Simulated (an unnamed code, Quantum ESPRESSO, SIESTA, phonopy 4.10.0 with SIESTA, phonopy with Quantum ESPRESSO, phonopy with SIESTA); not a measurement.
# Li3SCl (Pm-3m): converging finite-displacement phonons, part 3 of 3

Wanted: convergence of finite-displacement phonons of Li3SCl (Pm-3m).

Quantum ESPRESSO 7.5; DFT PBEsol, plane waves, GBRV ultrasoft pseudopotentials (first level; the others are named where they enter).

So far, highest optical zone-centre mode (no LO-TO term) (cm⁻¹): step 5 (force constants by phonopy, Quantum ESPRESSO PBEsol (own cell)) 587; step 7 (force constants by phonopy, basis TZP) 609; step 10 (from forces to phonons, basis SZ) 674; step 13 (from forces to phonons, basis SZP) 623; step 16 (force constants by phonopy, basis DZ) 711.

The structure was built from a prototype and need not be the compound's stable phase.

**17. The two compared: Quantum ESPRESSO PBEsol GBRV ultrasoft 45 (own cell) and SIESTA PBEsol DZ**

Numbers from this step:

- root-mean-square difference: 73.44 cm⁻¹
- largest difference: 124.0 cm⁻¹

Optical modes, paired by symmetry label. Frequencies side by side, by row:

```
q (reciprocal lattice)  mode  Quantum ESPRESSO PBEsol GBRV ultrasoft 45 (own cell) (cm⁻¹)  SIESTA PBEsol DZ (cm⁻¹)
                 0 0 0     1                                                       -151.6                   -104.9
                 0 0 0     2                                                       -151.6                   -104.9
                 0 0 0     3                                                       -151.6                   -104.9
                 0 0 0     4                                                       -130.4                   -111.7
                 0 0 0     5                                                       -130.4                   -111.7
                 0 0 0     6                                                       -130.4                   -111.7
                 0 0 0    10                                                        166.3                    226.7
                 0 0 0    11                                                        166.3                    226.7
                 0 0 0    12                                                        166.3                    226.7
                 0 0 0    13                                                        586.6                    710.6
                 0 0 0    14                                                        586.6                    710.6
                 0 0 0    15                                                        586.6                    710.6
```

The largest difference on the solved modes is 124.0 cm⁻¹, 21 % of the first level's highest frequency, on a mode that goes from 587 to 711 cm⁻¹.

**18. Displaced cells, basis DZP**

Strictly confined atomic orbitals (DZP) keep the basis small; forces then carry an error of the basis and a ripple from the real-space grid.

This step: DFT PBEsol, numerical atomic orbitals (DZP), PseudoDojo norm-conserving pseudopotentials converted to PSML (SIESTA 5.4.2).

Contents of forces.py:

```python
import os
import numpy as np
from ase.io import read, write
from ase.units import Rydberg
from ase.calculators.siesta import Siesta
from ase.calculators.siesta.parameters import Species
from glob import glob

def calculator(label):
    return Siesta(label='siesta', directory=label, command='mpirun -n 2 siesta < PREFIX.fdf > PREFIX.out', xc='PBEsol', basis_set='DZP',
                  energy_shift=0.005 * Rydberg, mesh_cutoff=800 * Rydberg, spin='non-polarized', pseudo_path=os.path.abspath('pseudo'), symlink_pseudos=True,
                  species=[Species(symbol=e, basis_set='DZP', pseudopotential=e + '.psml') for e in ['Cl', 'S', 'Li']],
                  fdf_arguments={'kgrid.MonkhorstPack': ['4 0 0 0.0', '0 4 0 0.0', '0 0 4 0.0'], 'SCF.DM.Tolerance': 1e-6, 'MaxSCFIterations': 200, 'SCF.MustConverge': True,
                                 'ElectronicTemperature': '0.01 eV', 'SCF.Mixer.Weight': 0.2, 'SCF.Mixer.History': 8, 'Diag.ParallelOverK': True, 'PAO.Polarization.NonPerturbative': True,
                                 'Grid.CellSampling': ['0.5 0.5 0.0', '0.5 0.0 0.5', '0.0 0.5 0.5']})

forces = []
for name in sorted(glob('POSCAR-*')):
    atoms = read(name, format='vasp')
    atoms.calc = calculator(name.replace('POSCAR', 'disp'))
    forces.append(atoms.get_forces())
    print(name, 'energy', round(atoms.get_potential_energy(), 6), 'eV  largest force', round(float(abs(forces[-1]).max()), 5), 'eV/A', flush=True)
np.save('forces.npy', np.array(forces))
```

Contents of POSCAR:

```
Cl S  Li
 1.0000000000000000
     4.5444579000000020    0.0000000000000000    0.0000000000000000
     0.0000000000000000    4.5444579000000020    0.0000000000000000
     0.0000000000000000    0.0000000000000000    4.5444579000000020
 Cl  S   Li 
   1   1   3
Direct
  0.0000000000000000  0.0000000000000000  0.0000000000000000
  0.5000000000000000  0.5000000000000000  0.5000000000000000
  0.5000000000000000  0.5000000000000000  0.0000000000000000
  0.5000000000000000  0.0000000000000000  0.5000000000000000
  0.0000000000000000  0.5000000000000000  0.5000000000000000
```

Contents of displace.py:

```python
import phonopy
from phonopy.interface.calculator import read_crystal_structure, write_supercells_with_displacements

cell, info = read_crystal_structure('POSCAR', interface_mode='vasp')
ph = phonopy.Phonopy(cell, supercell_matrix=[1, 1, 1], primitive_matrix='P')
ph.generate_displacements(distance=0.02)
write_supercells_with_displacements('vasp', ph.supercell, ph.supercells_with_displacements)
ph.save('phonopy_disp.yaml')
print(len(ph.supercells_with_displacements), 'displaced supercells of', len(ph.supercell), 'atoms')
```

Started as:

```console
python displace.py
python forces.py
```

Output:

```text
POSCAR-001 energy -1334.953146 eV  largest force 0.02321 eV/A
POSCAR-002 energy -1334.951447 eV  largest force 0.16869 eV/A
POSCAR-003 energy -1334.952353 eV  largest force 0.11603 eV/A
```

The largest force components lie between 0.023 and 0.17 eV/Å.

**19. Force constants by phonopy, basis DZP**

Contents of phonons.py:

```python
import numpy as np
import phonopy

ph = phonopy.load('phonopy_disp.yaml', produce_fc=False, is_nac=False)
f = np.load('forces.npy')
ph.forces = f - f.mean(axis=1, keepdims=True)
ph.produce_force_constants()
ph.symmetrize_force_constants()
ph.run_qpoints([[0, 0, 0]])
print('THz', np.round(ph.qpoints.frequencies[0], 3))
ph.set_irreps([0, 0, 0], degeneracy_tolerance=0.05)
ph.show_irreps()
```

Started as:

```console
python phonons.py
```

Output:

```text
THz [-4.889 -4.889 -4.889 -4.557 -4.557 -4.557 -0.     0.     0.     4.921
  4.921  4.921 18.462 18.462 18.462]

-------------------------------
  Irreducible representations
-------------------------------
q-point: [0. 0. 0.]
Point group: m-3m
Point group at q-point: m-3m

Original rotation matrices:

     1         2         3         4         5         6
 --------  --------  --------  --------  --------  --------
  1  0  0  -1  0  0   0 -1  0   0  1  0  -1  0  0   1  0  0
  0  1  0   0 -1  0   1  0  0  -1  0  0   0 -1  0   0  1  0
  0  0  1   0  0 -1   0  0  1   0  0 -1   0  0  1   0  0 -1

     7         8         9        10        11        12
 --------  --------  --------  --------  --------  --------
[...]
13        14        15        16        17        18
 --------  --------  --------  --------  --------  --------
[...]
37        38        39        40        41        42
[...]
43        44        45        46        47        48
[...]
Transformation matrix:

 1.000  0.000  0.000
 0.000  1.000  0.000
[...]
C2        sgd       C3        S6        C4        S4
[...]
C3        S6        C2        sgd       C3        S6
[...]
C4        S4        C3        S6        C4        S4
[...]
C3        S6        C2        sgd       C3        S6
 --------  --------  --------  --------  --------  --------
[...]
C2        sgd       C3        S6        C4        S4
 --------  --------  --------  --------  --------  --------
[...]
0  0 -1   0  0  1   0  0 -1   0  0  1   0  0 -1   0  0  1
  0 -1  0   0  1  0  -1  0  0   1  0  0   0  1  0   0 -1  0

Character table:

  1 (  -4.889): T1u
    ( 3,   0.0) ( 3, 180.0) ( 1,   0.0) ( 1, 180.0) ( 1, 180.0) ( 1,   0.0)
    ( 1,   0.0) ( 1, 180.0) ( 1, 180.0) ( 1,   0.0) ( 1, 180.0) ( 1,   0.0)
    ( 1, 180.0) ( 1,   0.0) ( 1, 180.0) ( 1,   0.0) ( 0,   0.0) ( 0,   0.0)
[...]
4 (  -4.557): T2u
[...]
7 (  -0.000): T1u
[...]
10 (   4.921): T1u
[...]
13 (  18.462): T1u
[...]
( 0,   0.0) ( 0,   0.0) ( 1, 180.0) ( 1,   0.0) ( 0,   0.0) ( 0,   0.0)
    ( 1, 180.0) ( 1,   0.0) ( 0,   0.0) ( 0,   0.0) ( 1,   0.0) ( 1, 180.0)
```

The highest optical mode goes from 587 cm⁻¹ in the first run to 616 cm⁻¹ in the same cell.

**20. The two compared: Quantum ESPRESSO PBEsol GBRV ultrasoft 45 (own cell) and SIESTA PBEsol DZP**

Numbers from this step:

| Property | Result |
| --- | --- |
| root-mean-square difference | 19.08 cm⁻¹ |
| largest difference | 29.23 cm⁻¹ |

Optical modes, paired by symmetry label. Frequencies side by side, by row:

| q (reciprocal lattice) | mode | Quantum ESPRESSO PBEsol GBRV ultrasoft 45 (own cell) (cm⁻¹) | SIESTA PBEsol DZP (cm⁻¹) |
| --- | --- | --- | --- |
| 0 0 0 | 1 | -151.6 | -163.1 |
| 0 0 0 | 2 | -151.6 | -163.1 |
| 0 0 0 | 3 | -151.6 | -163.1 |
| 0 0 0 | 4 | -130.4 | -152 |
| 0 0 0 | 5 | -130.4 | -152 |
| 0 0 0 | 6 | -130.4 | -152 |
| 0 0 0 | 10 | 166.3 | 164.2 |
| 0 0 0 | 11 | 166.3 | 164.2 |
| 0 0 0 | 12 | 166.3 | 164.2 |
| 0 0 0 | 13 | 586.6 | 615.8 |
| 0 0 0 | 14 | 586.6 | 615.8 |
| 0 0 0 | 15 | 586.6 | 615.8 |

The largest difference on the solved modes is 29.2 cm⁻¹, 5.0 % of the first level's highest frequency, on a mode that goes from 587 to 616 cm⁻¹.

**21. All levels side by side**

Results are set side by side.

Optical modes at the zone centre, no LO-TO term. Levels:

```
                                               level  volume (Å³/atom)  highest (cm⁻¹)  median (cm⁻¹)  lowest optical (cm⁻¹)  imaginary modes
Quantum ESPRESSO PBEsol GBRV ultrasoft 45 (own cell)             18.77           586.6           17.9                 -151.6                6
                                   SIESTA PBEsol TZP             18.77           608.8           10.7                 -158.9                6
                                    SIESTA PBEsol SZ             18.77           673.9          100.2                    -77                6
                                   SIESTA PBEsol SZP             18.77           622.8           -7.9                 -182.8                6
                                    SIESTA PBEsol DZ             18.77           710.6           60.9                 -111.7                6
                                   SIESTA PBEsol DZP             18.77           615.8            6.1                 -163.1                6
```

The highest mode spans 586.6 to 710.6 cm⁻¹ over the rows.

**22. Summary of results**

| Item | Value |
| --- | --- |
| space group after relaxation | Pm-3m |
| highest and lowest optical mode, Quantum ESPRESSO PBEsol GBRV ultrasoft 45 (own cell) | 587 and -152 cm⁻¹ |
| highest and lowest optical mode, SIESTA PBEsol TZP | 609 and -159 cm⁻¹ |
| highest and lowest optical mode, SIESTA PBEsol SZ | 674 and -77 cm⁻¹ |
| highest and lowest optical mode, SIESTA PBEsol SZP | 623 and -183 cm⁻¹ |
| highest and lowest optical mode, SIESTA PBEsol DZ | 711 and -112 cm⁻¹ |
| highest and lowest optical mode, SIESTA PBEsol DZP | 616 and -163 cm⁻¹ |
| highest optical zone-centre mode (no LO-TO term) (first level) | 586.6 cm⁻¹ |

**Reading.** No other member holds the modes within 6 cm⁻¹ of SIESTA PBEsol TZP; the nearest moves one by 7.0 cm⁻¹, so the series doesn't show convergence. Against the plane-wave reference SIESTA PBEsol TZP misses by 2.4 % of its highest frequency (root mean square), an offset that the series doesn't resolve (program, basis, potentials). With Quantum ESPRESSO PBEsol the optical modes of Li3SCl at the zone centre run from 152i to 587 cm⁻¹, so the structure is a saddle point at this level. Without the LO-TO term the highest polar mode is the transverse one. Every level has imaginary modes at the zone centre, so this structure is a saddle point. All members share one cell. These are harmonic frequencies at zero temperature: anharmonic shifts and linewidths and thermal expansion are left out. The unnamed code's run uses PAW files made for PBE under another functional. The structure is a hypothetical one, built on a prototype.

[Host names and launcher messages were left out of these logs when they were recorded.]

[Logs are printed without paths, hosts, clocks, repeated set-up lines and the standing remarks that a program may print on its own settings, such as how far it seeks lower states.]

[Hosts, paths, dates, database ids (printed as entryN), source tags and the programs' standing remarks are cut or masked in the printed files.]
